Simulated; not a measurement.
# Cr wire along [100], 3 atoms a period: bands by functional and under strain

What gap, if any, does the Cr wire along [100], 3 atoms a period have, and how does it change with the functional and under strain?

Main program and level: unnamed code; DFT PBE, plane waves, PAW; relaxation of a wire's period, in the first sound run; inputs show where later runs differ.

## Step 1: Set-up

The cell holds 3 atoms: 3 Cr. Its edges and angles: a = 9.650 Å, b = 8.225 Å, c = 2.850 Å, α = 90.0°, β = 90.0°, γ = 90.0°. Vacuum lies along a and b. The structure's axis is c.

## Step 2: Relaxation of atoms and period

Band widths follow the bond lengths, so the wire is relaxed first. The atoms and the third cell vector are free; the box across stays fixed as vacuum. Moments are seeded so that a magnetic state can form if it lies lower. A Fermi-Dirac smearing is set since the result may be a metal. The pressure printed is a third of the stress's trace over the whole box, vacuum included; only the stress along the axis is relaxed.

File input.yaml:

```yaml
crystal:
  lattice:
    - [9.65, 0.0, 0.0]
    - [0.0, 8.225, 0.0]
    - [0.0, 0.0, 2.85]
  atoms:
    - { symbol: Cr, position: [0.5, 0.41337386, 0.0], spin: 4.0 }
    - { symbol: Cr, position: [0.352331606, 0.58662614, 0.5], spin: 4.0 }
    - { symbol: Cr, position: [0.647668394, 0.58662614, 0.5], spin: 4.0 }
magnetization:
  spin_polarized: true
kpoints:
  mp_grid: { grid: [1, 1, 29] }
scf:
  occupations: { method: fermi_dirac, width: 0.05 }
hamiltonian:
  xc: pbe
relax:
  cell: { fix: [a, b, alpha, beta, gamma] }
  max_steps: 60
```

The run is started by

```
dft run input.yaml --threads 8 --pin off --max-ram 16384MiB --backend cpu --events-out ev --progress --plain --runs-dir out
```

Numbers of over 12 decimals in the logs are rounded to 6 here.

Output:

```text
Engine: dft, aarch64-unknown-linux-gnu
Pseudopotentials: kind: paw
Pseudopotential: Cr, paw, valence charge 14, recommended cutoff 420 eV (normal), Cr.paw
Functional definition: PBE
  parameter kappa = 0.804
  parameter beta = 0.066725
  exchange = pbe_x(kappa = kappa, mu = beta*pi^2/3)
  correlation = pbe_c(beta = beta)
Crystal: 3 atoms, lattice volume = 226.208 Å³
Basis set: ecut = 420 eV, 4455 PW (Γ), exchange–correlation on 144×120×40 points (8 copies of the dense FFT grid, shifted against one another)
Bands: 33, of which v1, the nominal top of the filled ones, is band 21 counted from 1 (20 counted from 0)
Symmetry: 4 space group operations
Space group: Pmm2 (ITA 25), of the structure as read, at distance tolerance 6.1e-5 Å
Magnetic group: BNS 25.57 (UNI 155), of the structure as read, at distance tolerance 6.1e-5 Å
k-points: 15 of 29
Non-local potential: Cr, projectors of the file, l = 0: 3, l = 1: 2, l = 2: 3, l = 3: 1
PAW form: soft (Blöchl's): semilocal exchange-correlation on the pseudo side does not see the compensation charge
PAW one-centre angular grid: Cr, 590 points (default); XC on 64 Gauss nodes
Initial density: superposition of atomic densities (neutral atoms: chi_scale 0, normalization atom)
Starting moments: Σ|m| = 12 μB on 3 of 3 sites
Initial wavefunctions: pseudopotential atomic-orbital guess
Functional: x = pbe(κ = 0.804, μ = 0.219515), c = pbe(β = 0.066725)
SCF iter   1: F=—  HF=-10125.645083 eV  |F-HF|=—  |Δ(HF+E_count)|=         —  Δρ=3.27e-2 (↑3.27e-2 ↓2.16e-2)  dr2=7.79e0  dr2_m=7.19e-1  M=10.249 μB ∫|m|=10.253 μB  β_m=0.30  ethr=3.10e-3  ⟨swp⟩=7.0  Hψ=4294  notcnv=0
Mixer restart at iter 1: flushing history
preconditioner: auto → LDOS  [metal: Δε(μ)=0.020 eV  Ē_g=4.524 eV  σ=0.050 eV  W_gap=0.10  n_scr=26 (ndim 8)  ℏωp=10.5 eV  f_vac=0.585  D(μ)=8.93/eV (n_scr^D=76)]
spin=Collinear: LDOS preconditioning applied to the charge; magnetization (m = ρ↑ − ρ↓) channel mixes plain (no charge-response kernel on spin).
SCF iter   2: F=—  HF=-10124.140434 eV  |F-HF|=—  |Δ(HF+E_count)|=    1.50e0  Δρ=1.52e-2 (↑1.52e-2 ↓1.47e-2)  dr2=1.81e0  dr2_m=2.74e-1  M=10.532 μB ∫|m|=10.538 μB  β_m=0.42  ethr=3.10e-3  ⟨swp⟩=2.9  Hψ=2017  notcnv=0  defer=37
SCF iter   3: F=—  HF=-10124.108973 eV  |F-HF|=—  |Δ(HF+E_count)|=   3.15e-2  Δρ=8.03e-3 (↑8.03e-3 ↓7.98e-3)  dr2=1.26e-1  dr2_m=1.07e-1  M=10.521 μB ∫|m|=10.535 μB  β_m=0.66  ethr=3.10e-3  ⟨swp⟩=2.0  Hψ=1698  notcnv=0  defer=37
SCF iter   4: F=—  HF=-10131.825615 eV  |F-HF|=—  |Δ(HF+E_count)|=         —  Δρ=1.15e-1 (↑1.15e-1 ↓1.08e-1)  dr2=3.41e-1  dr2_m=2.57e1  M=5.728 μB ∫|m|=11.056 μB  β_m=1.00  ethr=3.00e-4  ⟨swp⟩=2.4  Hψ=1815  notcnv=0  defer=44  κ⁻¹=5.9e-3(r=2)
SCF iter   5: F=—  HF=-10127.022261 eV  |F-HF|=—  |Δ(HF+E_count)|=    4.80e0  Δρ=2.89e-2 (↑2.89e-2 ↓9.96e-3)  dr2=2.11e0  dr2_m=4.00e-1  M=5.271 μB ∫|m|=10.997 μB  β_m=0.66  ethr=1.19e-4  ⟨swp⟩=4.1  Hψ=2811  notcnv=0  defer=47
SCF iter   6: F=—  HF=-10126.566857 eV  |F-HF|=—  |Δ(HF+E_count)|=   4.55e-1  Δρ=2.14e-2 (↑1.88e-2 ↓2.14e-2)  dr2=7.48e-2  dr2_m=8.19e-1  M=5.239 μB ∫|m|=12.025 μB  β_m=0.68  ethr=1.19e-4  ⟨swp⟩=3.5  Hψ=2726  notcnv=0  defer=73
SCF iter   7: F=—  HF=-10126.514117 eV  |F-HF|=—  |Δ(HF+E_count)|=   5.27e-2  Δρ=1.35e-2 (↑1.13e-2 ↓1.35e-2)  dr2=2.90e-2  dr2_m=3.13e-1  M=5.176 μB ∫|m|=12.038 μB  β_m=0.84  ethr=1.19e-4  ⟨swp⟩=2.0  Hψ=1641  notcnv=0  defer=73
SCF iter   8: F=—  HF=-10126.493999 eV  |F-HF|=—  |Δ(HF+E_count)|=   2.01e-2  Δρ=3.99e-3 (↑3.99e-3 ↓2.78e-3)  dr2=8.23e-3  dr2_m=2.28e-2  M=5.091 μB ∫|m|=12.077 μB  β_m=0.80  ethr=6.91e-5  ⟨swp⟩=2.3  Hψ=1717  notcnv=0  defer=73
SCF iter   9: F=—  HF=-10126.494060 eV  |F-HF|=—  |Δ(HF+E_count)|=   6.04e-5  Δρ=1.76e-3 (↑1.19e-3 ↓1.76e-3)  dr2=1.49e-3  dr2_m=4.39e-3  M=5.051 μB ∫|m|=12.099 μB  β_m=0.78  ethr=1.96e-5  ⟨swp⟩=2.0  Hψ=1682  notcnv=0  defer=73
SCF iter  10: F=—  HF=-10126.493832 eV  |F-HF|=—  |Δ(HF+E_count)|=   2.28e-4  Δρ=1.98e-4 (↑1.98e-4 ↓1.96e-4)  dr2=1.54e-4  dr2_m=6.56e-5  M=5.042 μB ∫|m|=12.111 μB  β_m=0.84  ethr=3.55e-6  ⟨swp⟩=2.1  Hψ=1609  notcnv=0  defer=73
SCF iter  11: F=—  HF=-10126.493863 eV  |F-HF|=—  |Δ(HF+E_count)|=   3.14e-5  Δρ=1.13e-4 (↑6.98e-5 ↓1.13e-4)  dr2=4.74e-5  dr2_m=1.43e-5  M=5.045 μB ∫|m|=12.112 μB  β_m=0.83  ethr=3.67e-7  ⟨swp⟩=2.0  Hψ=1403  notcnv=0  defer=73
SCF iter  12: F=—  HF=-10126.493858 eV  |F-HF|=—  |Δ(HF+E_count)|=   5.57e-6  Δρ=5.50e-5 (↑5.50e-5 ↓5.37e-5)  dr2=6.87e-6  dr2_m=4.51e-6  M=5.046 μB ∫|m|=12.113 μB  β_m=0.89  ethr=1.13e-7  ⟨swp⟩=2.0  Hψ=1358  notcnv=0  defer=73
SCF iter  13: F=—  HF=-10126.493858 eV  |F-HF|=—  |Δ(HF+E_count)|=   2.53e-7  Δρ=1.41e-5 (↑1.41e-5 ↓8.84e-6)  dr2=5.25e-7  dr2_m=1.63e-7  M=5.046 μB ∫|m|=12.112 μB  β_m=0.89  ethr=1.64e-8  ⟨swp⟩=2.0  Hψ=1264  notcnv=0  defer=73
SCF iter  14: F=—  HF=-10126.493858 eV  |F-HF|=—  |Δ(HF+E_count)|=   1.40e-7  Δρ=6.50e-6 (↑5.50e-6 ↓6.50e-6)  dr2=1.20e-7  dr2_m=4.56e-8  M=5.046 μB ∫|m|=12.112 μB  β_m=0.80  ethr=1.25e-9  ⟨swp⟩=2.1  Hψ=1487  notcnv=0  defer=73
SCF iter  15: F=-10126.493858 eV  HF=-10126.493858 eV  |F-HF|=1.04e-8  |Δ(HF+E_count)|=   2.21e-8  Δρ=1.93e-6 (↑9.38e-7 ↓1.93e-6)  dr2=1.89e-8  dr2_m=1.86e-9  M=5.046 μB ∫|m|=12.112 μB  ethr=2.38e-10  ⟨swp⟩=2.2  Hψ=3014  notcnv=0
SCF 1 converged in 15 iterations: F = -10126.493858 eV  dr2 = 1.89e-8
  greatest PAW one-centre occupation: 1.000 electrons in one spin orbital (limit 2), on the Cr atom at site 0 (counted from 0), in its partial waves of l = 0
relax step   1: F+E_penalty+E_count = -10126.49385767 eV  Δ(F+E_penalty+E_count) = +0.000e0 eV  max|allowed force component| = 5.362e-1 eV/Å  Δτ_max = 0.0000 Å  P = -0.209 GPa  Ω = 226.208 Å³  fix = [a, b, alpha, beta, gamma]  reactions: a -0.035, b -0.546 GPa  (15 SCF iters, dr2 threshold 1.00e-7 eV, accepted)
Crystal: 3 atoms, lattice volume = 227.731 Å³
Basis set: ecut = 420 eV, 4471 PW (Γ), exchange–correlation on 144×120×40 points (8 copies of the dense FFT grid, shifted against one another)
Initial density: handed on by an earlier stage of this run
Starting moments: Σ|m| = 12 μB on 3 of 3 sites; this step starts from the density that it was given
Initial wavefunctions: those handed on with the density
iter 1 solved again at ethr=1.47e-5 eV; its pass at ethr=3.10e-3 eV (dr2=6.18e-3 eV) is discarded
SCF iter   1: F=—  HF=-10126.285988 eV  |F-HF|=—  |Δ(HF+E_count)|=         —  Δρ=1.52e-2 (↑1.52e-2 ↓1.47e-2)  dr2=6.66e-3  dr2_m=4.66e-1  M=5.038 μB ∫|m|=11.964 μB  β_m=0.30  ethr=1.47e-5  ⟨swp⟩=1.9  Hψ=4571  notcnv=0
[...]
relax step   3: F+E_penalty+E_count = -10126.53177226 eV  Δ(F+E_penalty+E_count) = -1.206e-2 eV  max|allowed force component| = 2.225e-1 eV/Å  Δτ_max = 0.0865 Å  P = +0.343 GPa  Ω = 227.587 Å³  energy of the carried Pulay correction = -9.926e-5 eV  fix = [a, b, alpha, beta, gamma]  reactions: a +0.683, b +0.101 GPa  (10 SCF iters, dr2 threshold 3.00e-7 eV, accepted)
[...]
relax step   4: F+E_penalty+E_count = -10126.54111246 eV  Δ(F+E_penalty+E_count) = -9.340e-3 eV  max|allowed force component| = 3.270e-2 eV/Å  Δτ_max = 0.0504 Å  P = +0.063 GPa  Ω = 227.622 Å³  energy of the carried Pulay correction = -1.018e-4 eV  fix = [a, b, alpha, beta, gamma]  reactions: a +0.190, b -0.071 GPa  (9 SCF iters, dr2 threshold 3.00e-7 eV, accepted)
[...]
relax step   5: F+E_penalty+E_count = -10126.54152186 eV  Δ(F+E_penalty+E_count) = -4.094e-4 eV  max|allowed force component| = 7.296e-3 eV/Å  Δτ_max = 0.0107 Å  P = +0.051 GPa  Ω = 228.151 Å³  energy of the carried Pulay correction = -1.396e-4 eV  fix = [a, b, alpha, beta, gamma]  reactions: a +0.243, b -0.072 GPa  (8 SCF iters, dr2 threshold 6.68e-8 eV, accepted)
Initial wavefunctions: pseudopotential atomic-orbital guess (no wavefunctions were taken with the density)
iter 1 solved again at ethr=1.15e-6 eV; its pass at ethr=3.10e-3 eV (dr2=4.83e-4 eV) is discarded
SCF iter   1: F=—  HF=-10126.538810 eV  |F-HF|=—  |Δ(HF+E_count)|=         —  Δρ=6.35e-5 (↑6.35e-5 ↓4.93e-5)  dr2=1.20e-5  dr2_m=1.06e-6  M=5.101 μB ∫|m|=11.475 μB  β_m=0.65  ethr=1.15e-6  ⟨swp⟩=3.0  Hψ=6698  notcnv=0
preconditioner: auto → LDOS  [metal: Δε(μ)=0.029 eV  Ē_g=4.131 eV  σ=0.050 eV  W_gap=0.14  n_scr=10 (ndim 8)  ℏωp=10.4 eV  f_vac=0.617  D(μ)=3.64/eV (n_scr^D=20)]
spin=Collinear: LDOS preconditioning applied to the charge; magnetization (m = ρ↑ − ρ↓) channel mixes plain (no charge-response kernel on spin).
SCF iter   2: F=—  HF=-10126.541114 eV  |F-HF|=—  |Δ(HF+E_count)|=   2.30e-3  Δρ=2.39e-5 (↑2.39e-5 ↓1.78e-5)  dr2=2.03e-6  dr2_m=1.74e-7  M=5.100 μB ∫|m|=11.475 μB  β_m=0.42  ethr=2.86e-8  ⟨swp⟩=3.1  Hψ=1851  notcnv=0
SCF iter   3: F=—  HF=-10126.541259 eV  |F-HF|=—  |Δ(HF+E_count)|=   1.46e-4  Δρ=1.79e-5 (↑1.79e-5 ↓1.34e-5)  dr2=6.74e-7  dr2_m=8.18e-8  M=5.099 μB ∫|m|=11.476 μB  β_m=0.63  ethr=4.83e-9  ⟨swp⟩=2.9  Hψ=1744  notcnv=0
SCF iter   4: F=—  HF=-10126.541555 eV  |F-HF|=—  |Δ(HF+E_count)|=   2.96e-4  Δρ=8.08e-6 (↑8.08e-6 ↓6.48e-6)  dr2=5.43e-7  dr2_m=2.62e-8  M=5.099 μB ∫|m|=11.476 μB  β_m=0.81  ethr=1.60e-9  ⟨swp⟩=3.3  Hψ=1935  notcnv=0
SCF iter   5: F=—  HF=-10126.541670 eV  |F-HF|=—  |Δ(HF+E_count)|=   1.15e-4  Δρ=3.66e-6 (↑3.66e-6 ↓3.60e-6)  dr2=1.63e-7  dr2_m=1.24e-8  M=5.099 μB ∫|m|=11.476 μB  β_m=0.79  ethr=1.29e-9  ⟨swp⟩=3.1  Hψ=1824  notcnv=0
SCF iter   6: F=—  HF=-10126.541683 eV  |F-HF|=—  |Δ(HF+E_count)|=   1.24e-5  Δρ=1.71e-6 (↑1.71e-6 ↓1.16e-6)  dr2=4.46e-8  dr2_m=1.69e-9  M=5.099 μB ∫|m|=11.476 μB  β_m=0.85  ethr=3.88e-10  ⟨swp⟩=2.9  Hψ=1462  notcnv=0
SCF iter   7: F=—  HF=-10126.541686 eV  |F-HF|=—  |Δ(HF+E_count)|=   3.37e-6  Δρ=1.09e-6 (↑1.09e-6 ↓4.74e-7)  dr2=1.56e-8  dr2_m=6.71e-10  M=5.099 μB ∫|m|=11.476 μB  β_m=0.86  ethr=1.06e-10  ⟨swp⟩=2.7  Hψ=1419  notcnv=0
SCF iter   8: F=—  HF=-10126.541687 eV  |F-HF|=—  |Δ(HF+E_count)|=   3.80e-7  Δρ=2.46e-7 (↑2.24e-7 ↓2.46e-7)  dr2=9.69e-10  dr2_m=5.95e-11  M=5.099 μB ∫|m|=11.476 μB  β_m=0.93  ethr=3.72e-11  ⟨swp⟩=2.2  Hψ=1285  notcnv=0
SCF iter   9: F=—  HF=-10126.541682 eV  |F-HF|=—  |Δ(HF+E_count)|=   4.30e-6  Δρ=7.32e-7 (↑7.32e-7 ↓5.69e-7)  dr2=5.84e-9  dr2_m=5.41e-10  M=5.099 μB ∫|m|=11.476 μB  β_m=0.93  ethr=2.31e-12  ⟨swp⟩=5.2  Hψ=2596  notcnv=0
SCF iter  10: F=—  HF=-10126.541682 eV  |F-HF|=—  |Δ(HF+E_count)|=   1.78e-8  Δρ=5.57e-7 (↑5.57e-7 ↓4.19e-7)  dr2=2.07e-9  dr2_m=3.23e-10  M=5.099 μB ∫|m|=11.476 μB  β_m=0.97  ethr=2.31e-12  ⟨swp⟩=2.7  Hψ=1408  notcnv=0
SCF iter  11: F=—  HF=-10126.541682 eV  |F-HF|=—  |Δ(HF+E_count)|=   7.28e-8  Δρ=8.65e-8 (↑8.63e-8 ↓8.65e-8)  dr2=7.07e-11  dr2_m=6.17e-12  M=5.099 μB ∫|m|=11.476 μB  β_m=0.97  ethr=2.31e-12  ⟨swp⟩=3.2  Hψ=1542  notcnv=0
SCF iter  12: F=—  HF=-10126.541682 eV  |F-HF|=—  |Δ(HF+E_count)|=  6.06e-10  Δρ=8.09e-8 (↑8.09e-8 ↓7.73e-8)  dr2=9.93e-11  dr2_m=7.26e-12  M=5.099 μB ∫|m|=11.476 μB  β_m=0.97  ethr=1.00e-12  ⟨swp⟩=2.2  Hψ=1279  notcnv=0
SCF iter  13: F=-10126.541682 eV  HF=-10126.541682 eV  |F-HF|=9.09e-12  |Δ(HF+E_count)|=   1.02e-9  Δρ=2.19e-8 (↑2.19e-8 ↓1.75e-8)  dr2=2.38e-12  dr2_m=4.46e-13  M=5.099 μB ∫|m|=11.476 μB  ethr=1.00e-12  ⟨swp⟩=4.4  Hψ=3919  notcnv=0
the starting moments were not kept: 1 of 3 ended reversed and 2 kept their direction, counting a site from 0.1 μB. The largest reversed, site 0 (counted from 0, in the order of the report's site_moments_mub), started with +4.0 μB and closes at -2.7e0 μB in its sphere.
SCF 6 converged in 13 iterations: F = -10126.541682 eV  dr2 = 2.38e-12
relax step   6: F+E_penalty+E_count = -10126.54168230 eV  Δ(F+E_penalty+E_count) = -1.604e-4 eV  max|allowed force component| = 7.415e-3 eV/Å  Δτ_max = 0.0000 Å  P = +0.053 GPa  Ω = 228.151 Å³  fix = [a, b, alpha, beta, gamma]  reactions: a +0.244, b -0.071 GPa  stress off target by 1.55e-2 GPa on what of the cell is left free  SCF on the basis re-selected at this cell (its energy is not comparable with the rows above)  (13 SCF iters)
basis re-selected at this cell: Δ(F+E_penalty+E_count) = -1.604e-4 eV, ΔP = +0.002 GPa vs the last step (what re-selecting the basis moved, of the pressure what is left beyond the Pulay correction that the steps carried, after the strain that the cell walked since its last selection, with what the two solves' SCF thresholds leave and, on support functions, any second-order correction that the steps lacked; it is no m [...]
SCF converged after 13 iterations
Magnetization: 5.0987 μB (23.5494 up, 18.4506 down)
Absolute magnetization: 11.4760 μB (∫|ρ↑−ρ↓|, with the PAW one-centre terms)
Spin contamination: 2.4921 ħ² per cell (⟨S²⟩ above its minimum at these occupations)
Per-site moments (μB) at R_I (Å): [(-2.652429, 0.984503), (3.266505, 0.984503), (3.266505, 0.984503)]
Free energy (F): -10126.541682 eV
Harris-Foulkes:  -10126.541682 eV  (|F-HF|=9.09e-12)
Internal energy: -10126.512315 eV  (E = F + TS)
E sigma→0 (E₀):  -10126.526999 eV
Entropy (-TS):   -0.029367 eV (-9.789 meV/atom)
Fermi energy:    0.200906 eV
--- Per-component energies (eV) ---
  E_band       = -1205.818569
  E_kinetic    = 1025.265718
  E_local      = -14019.154682  (includes V_loc(G=0)·N_el)
  E_nonlocal   = 258.343956
  E_hartree    = 6398.342678
  E_xc         = -409.922085
  E_vxc        = -521.922609  (∫ρ·V_xc dr)
  E_paw        = -3602.228386  (= ΣΔE_a)
  E_vpaw       = -745.037341  (= ΣTr[D̂ρ^β])
  E_aug_tail   = 0.001085  (compensation charges beyond the density's cutoff)
  E_ewald      = 222.839400
  E_smearing   = -0.029367  (= −TS)
  E_closure    = 0.000000  (closes the sum)
  Σ components = -10126.541682   (vs F -10126.541682, Δ=0.00e0)
--- Forces (eV/Å), atoms counted from 1 ---
  atom   1  Cr     0.00000000     0.00741432     0.00000000
  atom   2  Cr     0.00573699    -0.00370804     0.00000000
  atom   3  Cr    -0.00573699    -0.00370804     0.00000000
  max |Σ_I F_I| component: 1.76e-6 eV/Å
--- Stress (GPa, compression-positive) ---
        0.243945       0.000000       0.000000
        0.000000      -0.070539       0.000000
        0.000000       0.000000      -0.015486
  P = ⅓ Tr σ = 0.0526 GPa (0.526 kbar)
--- Relaxed structure (5 steps of the walk, 5 accepted, 1 SCFs on fresh bases) ---
  F+E_penalty+E_count = -10126.54168230 eV   max|allowed force component| = 7.415e-3 eV/Å   (the final SCF, on the basis selected at the relaxed cell)
  cell:  # Å, volume = 228.1507 Å³
    - [9.65, 0.0, 0.0]
    - [0.0, 8.225, 0.0]
    - [0.0, 0.0, 2.874475]
  atoms:
    - { symbol: Cr, position: [0.5, 0.428319, 0.0] }
    - { symbol: Cr, position: [0.350136, 0.579153, 0.5] }
    - { symbol: Cr, position: [0.649864, 0.579153, 0.5] }
```

Wall time 23 s (8 threads of Arm Neoverse V1, shared host); peak memory 0.74 GiB; 2.9 min of CPU time.

Step by step:

```csv
step,energy less that of the first step (eV),largest force component (eV/Å),pressure (GPa),volume (Å³)
1,0.0000,0.5362,-0.21,226.21
2,-0.0259,0.3807,-0.21,227.73
3,-0.0379,0.2225,0.34,227.59
4,-0.0473,0.0327,0.06,227.62
5,-0.0477,0.0073,0.05,228.15
6*,-0.0478,0.0074,0.05,228.15
```

Relaxation steps marked * repeat the geometry before them on a plane-wave basis chosen anew for their cell, so energy and pressure can jump there.

Forces are held to the 4 operations that the run works with; a distortion that breaks them can't arise in this run.

```csv
cell as run,before,after,change
c (Å),2.850,2.874,+0.9 %
```

The atoms that moved most (Å, along periodic axes as changes of fractional coordinates times the final cell, across vacuum about the mean position):

```csv
atom,dx,dy,dz,length
Cr1,0.000,0.123,0.000,0.123
Cr3,0.021,-0.061,0.000,0.065
Cr2,-0.021,-0.061,0.000,0.065
```

Final coordinates:

```xyz
3
Lattice="9.6500 0.0000 0.0000 0.0000 8.2250 0.0000 0.0000 0.0000 2.8745" Properties=species:S:1:pos:R:3
Cr    4.8250    3.5229    0.0000
Cr    3.3788    4.7635    1.4372
Cr    6.2712    4.7635    1.4372
```

This step gave:

| Quantity | Value |
| --- | --- |
| energy at zero smearing | -10126.5270 eV |
| total moment | 5.099 μB |
| absolute moment | 11.48 μB |
| cell length along the wire | 2.874 Å |

Site moment by atom:

```csv
atom,site moment (μB)
Cr1,-2.65
Cr2,3.27
Cr3,3.27
```

The cell's length comes to 2.874 Å with an absolute moment of 11.48 μB a cell.

[end of part 1 of 4]

[Logs are printed without paths, hosts, clocks, repeated set-up lines and the standing remarks that a program may print on its own settings, such as how far it seeks lower states.]

[Hosts, paths, dates, database ids (printed as entryN), source tags and the programs' standing remarks are cut or masked in the printed files.]
